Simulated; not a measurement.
# Simulated STM of Ir(110)-(2x1)-S added row, part 4 of 4

What would an STM show on Ir(110)-(2x1)-S added row at several biases?

Plane-wave DFT, LDA, built-in PAW (the session's first sound run).

So far, work function, upper face (eV): step 2 (relaxing the slab, LDA) 5.12; step 3 (band densities for the images, LDA) 5.11; step 4 (another functional: hamiltonian.xc = "pbe") 4.85; step 5 (another functional: hamiltonian.xc = "r2scan") 4.97.

## (7) Varying the input: efield.amplitude = -0.05

Level of this step: plane-wave DFT, LDA, built-in PAW; Tersoff-Hamann images.

Another changed input: it repeats the earlier run that gave the images with efield.amplitude to -0.05; its output block differs too.

The input, input.yaml:

```yaml
crystal:
  lattice:
    - [3.84, 0.0, 0.0]
    - [0.0, 5.4305800795, 0.0]
    - [0.0, 0.0, 23.3305800795]
  atoms:
    - { symbol: Ir, position: [0.0, 0.0, 0.3643287038] }
    - { symbol: Ir, position: [0.0, 0.5, 0.3643287038] }
    - { symbol: Ir, position: [0.5, 0.25, 0.4225203568] }
    - { symbol: Ir, position: [0.5, 0.75, 0.4225203568] }
    - { symbol: Ir, position: [0.0, 0.0, 0.4763626019] }
    - { symbol: Ir, position: [0.0, 0.5, 0.4771210445] }
    - { symbol: Ir, position: [0.5, 0.254917185, 0.5341939409] }
    - { symbol: Ir, position: [0.5, 0.745082815, 0.5341939409] }
    - { symbol: Ir, position: [0.0, 0.0, 0.5867262863] }
    - { symbol: S, position: [0.5, 0.0, 0.6307941408] }
kpoints:
  mp_grid: { grid: [16, 12, 1] }
hamiltonian:
  xc: lda
scf:
  occupations: { method: fermi_dirac, width: 0.05 }
  convergence: { dr2_threshold: 1.0e-09 }
  n_extra_bands: 22
efield:
  axis: 3
  dipole_correction: true
  ramp_position: 0.97
  ramp_width: 0.06
  amplitude: -0.05
output:
  band_densities: [{ e_range: [-0.7, 0] }, { e_range: [0, 0.7] }]
  write_potential: true
  write_density: true
  volumetric_format: npy
```

The run is started by

```sh
$ dft run input.yaml --threads 4 --pin off --max-ram 6144MiB --backend cpu --events-out ev --progress --plain --runs-dir out
```

Numbers of over 12 decimals in the logs are rounded to 6 here.

The program printed:

```text
[...]
Crystal: 10 atoms, lattice volume = 486.523 Å³
Basis set: ecut = 420 eV, 9491 PW (Γ)
Bands: 102, of which v1, the nominal top of the filled ones, is band 80 counted from 1 (79 counted from 0)
Symmetry: 4 space group operations
[...]
k-points: 63 of 192
[...]
SCF iter   1: F=—  HF=-105834.469328 eV  |F-HF|=—  |Δ(HF+E_count)|=         —  Δρ=2.84e-2  dr2=8.58e0  ethr=3.10e-3  p=-0.047 e·Å  D=-1.76e-2 V/Å  ΔV_dip=0.41 eV  dr2_dipole=4.41e-2  V_vac-E_F(+/−)=6.49/7.15 eV  ⟨swp⟩=8.5  Hψ=30006  notcnv=0  defer=258
[...]
SCF iter  13: F=-105832.573431 eV  HF=-105832.573431 eV  |F-HF|=7.28e-11  |Δ(HF+E_count)|=   1.08e-9  Δρ=1.60e-7  dr2=3.33e-10  ethr=1.00e-12  p=-0.025 e·Å  D=-9.26e-3 V/Å  ΔV_dip=0.22 eV  dr2_dipole=2.48e-11  V_vac-E_F(+/−)=4.74/5.60 eV  ⟨swp⟩=13.5  Hψ=26691  notcnv=0
SCF 1 converged in 13 iterations: F = -105832.573431 eV  dr2 = 3.33e-10
[...]
SCF converged after 13 iterations
Free energy (F): -105832.573431 eV
[...]
Internal energy: -105832.467342 eV  (E = F + TS)
E sigma→0 (E₀):  -105832.520386 eV
Entropy (-TS):   -0.106088 eV (-10.609 meV/atom)
Fermi energy:    3.254812 eV
Dipole field:    D = -0.009261 V/Å  (p = -0.024901 e·Å, saw-weighted, corrected)
Work function:   not extracted (applied field tilts the vacuum); planar V_es + V_field profile in the machine report
[...]
--- Band table (eV; the first three rows and the last of 63) ---
  k-point 0: bands = [... 76 lower, 3.1148, 3.4779, 3.6031, 3.6285, 3.8413, 4.0368, 4.1321, 4.1705, ... 18 higher]
  k-point 1: bands = [... 76 lower, 3.1301, 3.4599, 3.5713, 3.6994, 3.7776, 4.0066, 4.0237, 4.2316, ... 18 higher]
  k-point 2: bands = [... 76 lower, 3.1500, 3.3736, 3.5202, 3.5899, 3.7886, 3.8114, 3.9248, 4.2247, ... 18 higher]
  k-point 62: bands = [... 76 lower, 2.2402, 2.3955, 2.7883, 2.8921, 3.0418, 3.2074, 3.3706, 3.4533, ... 18 higher]
--- Band densities, each state counted as filled ---
  window                                       electrons  max residual (eV)  cut levels
  e_range: [-0.7, 0]                            7.854167             3.2e-6           0
  e_range: [0, 0.7]                             8.572917             4.5e-4           0
```

Wall time 60 s (4 threads of Intel Xeon 6975P-C (Granite Rapids), shared host); peak memory 3.4 GiB; 4 min of CPU time.

This step gave:

```
energy at zero smearing  : -105832.5204 eV
dipole along the normal  : -0.02490 e·Å
decay constant at -0.7 V : 1.363 Å⁻¹
decay constant at +0.7 V : 1.268 Å⁻¹
```

Tip height over the top atom over a1 and a2. Constant current at the density 1.216e-05 e/Å^3, sample bias -0.7 V.

Ten even steps from '_' (2.07 Å) to '@' (3.40 Å):
```
******######%%%%@@@@@@@@@@@@@@@@@@@@@@@@%%%%######****
********####%%%%%%@@@@@@@@@@@@@@@@@@@@%%%%%%####******
++++******####%%%%%%%%@@@@@@@@@@@@%%%%%%%%####******++
++++++++****######%%%%%%%%%%%%%%%%%%%%######****++++++
======++++++******####################******++++++====
------======++++++********************++++++======----
::::::------======++++++++++++++++++++======------::::
........::::::------================------::::::......
________......::::::::------------::::::::......______
____________......::::::::::::::::::::......__________
________......::::::::------------::::::::......______
........::::::------================------::::::......
::::::------======++++++++++++++++++++======------::::
------======++++++********************++++++======----
======++++++******####################******++++++====
++++++++****######%%%%%%%%%%%%%%%%%%%%######****++++++
++++******####%%%%%%%%@@@@@@@@@@@@%%%%%%%%####******++
********####%%%%%%@@@@@@@@@@@@@@@@@@@@%%%%%%####******
******######%%%%@@@@@@@@@@@@@@@@@@@@@@@@%%%%######****
******####%%%%%%@@@@@@@@@@@@@@@@@@@@@@@@%%%%%%####****
```
Columns: a1 from 0 to 0.963; rows upwards: a2 from 0 to 0.95.

Tip height over the top atom over a1 and a2. Constant current at the density 2.366e-05 e/Å^3, sample bias +0.7 V.

Ten even steps from '_' (2.10 Å) to '@' (3.36 Å):
```
====++++**####%%%%@@@@@@@@@@@@@@@@@@@@%%%%####**++++==
====++++**####%%%%@@@@@@@@@@@@@@@@@@@@%%%%####**++++==
====++++**####%%%%%%@@@@@@@@@@@@@@@@%%%%%%####**++++==
======++****####%%%%%%@@@@@@@@@@@@%%%%%%####****++====
----====++****####%%%%%%%%%%%%%%%%%%%%####****++====--
------====++******########%%%%########******++====----
::::::----==++++********########********++++==----::::
......::::--====++++++************++++++====--::::....
______..::::----======++++++++++++======----::::..____
______....::::----========++++========----::::....____
______..::::----======++++++++++++======----::::..____
......::::--====++++++************++++++====--::::....
::::::----==++++********########********++++==----::::
------====++******########%%%%########******++====----
----====++****####%%%%%%%%%%%%%%%%%%%%####****++====--
======++****####%%%%%%@@@@@@@@@@@@%%%%%%####****++====
====++++**####%%%%%%@@@@@@@@@@@@@@@@%%%%%%####**++++==
====++++**####%%%%@@@@@@@@@@@@@@@@@@@@%%%%####**++++==
====++++**####%%%%@@@@@@@@@@@@@@@@@@@@%%%%####**++++==
====++++**####%%%%@@@@@@@@@@@@@@@@@@@@%%%%####**++++==
```
Columns: a1 from 0 to 0.963; rows upwards: a2 from 0 to 0.95.

| quantity | this run | earlier run | difference |
| --- | --- | --- | --- |
| dipole along the normal (e·Å) | -0.02490 | 0.02351 | -0.048 |
| decay constant at -0.7 V (Å⁻¹) | 1.363 | 1.384 | -0.020 |
| corrugation at -0.7 V, setpoint from 3 Å (Å) | 1.331 | 1.323 | 0.0076 |
| decay constant at +0.7 V (Å⁻¹) | 1.268 | 1.292 | -0.024 |
| corrugation at +0.7 V, setpoint from 3 Å (Å) | 1.258 | 1.252 | 0.0059 |

The applied field differs between the two, so the dipoles differ in any case.

Besides the dipole, what moves beyond 0.01 in its unit (for the dipole 0.5 % and 5e-5 e·Å, for corrugations under 0.1 Å a tenth of their size): decay constant at +0.7 V (-0.0237 Å⁻¹) and decay constant at -0.7 V (-0.0202 Å⁻¹).

## (8) Results

```yaml
work_function: 5.11 eV
filled_states_sample_bias_minus_0p2_v_setpoint_the_mean_density_at_3_a: corrugation 1.2 Å, highest over S
filled_states_sample_bias_minus_0p2_v_setpoint_the_mean_density_at_4p5_a: corrugation 0.77 Å, highest over S
filled_states_sample_bias_minus_0p7_v_setpoint_the_mean_density_at_3_a: corrugation 1.3 Å, highest over S
filled_states_sample_bias_minus_0p7_v_setpoint_the_mean_density_at_4p5_a: corrugation 0.85 Å, highest over S
filled_states_sample_bias_minus_1p5_v_setpoint_the_mean_density_at_3_a: corrugation 1.3 Å, highest over S
filled_states_sample_bias_minus_1p5_v_setpoint_the_mean_density_at_4p5_a: corrugation 0.84 Å, highest over S
empty_states_sample_bias_plus_0p2_v_setpoint_the_mean_density_at_3_a: corrugation 1.3 Å, highest over S
empty_states_sample_bias_plus_0p2_v_setpoint_the_mean_density_at_4p5_a: corrugation 0.87 Å, highest over S
empty_states_sample_bias_plus_0p7_v_setpoint_the_mean_density_at_3_a: corrugation 1.3 Å, highest over S
empty_states_sample_bias_plus_0p7_v_setpoint_the_mean_density_at_4p5_a: corrugation 0.62 Å, highest over S
empty_states_sample_bias_plus_1p5_v_setpoint_the_mean_density_at_3_a: corrugation 1.5 Å, highest over S
empty_states_sample_bias_plus_1p5_v_setpoint_the_mean_density_at_4p5_a: corrugation 0.72 Å, highest over S
```

**Reading.** The bright spots lie over S in the filled states and over S in the empty states, with corrugations from 0.62 to 1.5 Å. Between 3 and 5 Å the density falls as exp(−2κz) with κ from 1.21 to 1.40 Å⁻¹, so the current drops by a factor of 11 to 16 per ångström. The Tersoff-Hamann model takes an s-wave tip and leaves out forces between tip and sample. The in-plane cell was held at the value typed in, not relaxed. Spin-orbit coupling is left out, which matters for the bands of elements this heavy.

[Logs are printed without paths, hosts, clocks, repeated set-up lines and the standing remarks that a program may print on its own settings, such as how far it seeks lower states.]

[Hosts, paths, dates, database ids (printed as entryN), source tags and the programs' standing remarks are cut or masked in the printed files.]
